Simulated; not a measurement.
Records of electronic-structure calculations.

```
ZrSeS monolayer, Janus: from the cell to its phonons
1.0
     3.68507    0.00000    0.00000
    -1.84254    3.19137    0.00000
     0.00000    0.00000   30.00000
Zr S Se
1 1 1
Direct
  0.00000 0.00000 0.33493
  0.33333 0.66667 0.38126
  0.66667 0.33333 0.28048
# method: DFT PBEsol, scalar-relativistic, plane waves, PAW
# program: unnamed code
# settings of one run: cutoff 420 eV, 12×12×1 k-mesh, 6×6×1 q-mesh, fixed occupations
# cost: 2 runs, 14 min in all on 8 threads of Arm Neoverse V2, shared host (the runs of this entry)
# notes: Values taken over the cell’s volume include its vacuum. The program’s warnings: phonon interpolation lacks quadrupole term. In a sheet or slab the interpolated bending branch near Γ is rough, since the rotational sum rule isn’t imposed. The program warns that the interpolation holds no quadrupole term, so branches close to Γ can be off in this crystal. The starting cell was built on a prototype and not taken from a measurement. These are harmonic frequencies at zero temperature: anharmonic shifts, linewidths and thermal expansion are left out.
# space group (within 0.01 Å): P3m1
# area per atom: 3.92 Å²
# gap on the k-mesh: 0.573 eV
# highest optical mode at the zone centre (no LO-TO term): 319 cm⁻¹
# lowest optical zone-centre mode: 117 cm⁻¹
# largest Born charge (third of the trace): 5.01 e
# lowest mode on the q mesh (acoustic modes at Γ apart): 17.8 cm⁻¹
# highest frequency on the path or at a solved wavevector: 320 cm⁻¹
# zero-point energy per atom: 33.4 meV
# heat capacity at 300 K: 23.2 J/(mol atoms K)
# vibrational entropy at 300 K: 33.6 J/(mol atoms K)
# imaginary modes on the 6×6×1 q mesh: none
```

[Logs are printed without paths, hosts, clocks, repeated set-up lines and the standing remarks that a program may print on its own settings, such as how far it seeks lower states.]

[Hosts, paths, dates, database ids (printed as entryN), source tags and the programs' standing remarks are cut or masked in the printed files.]
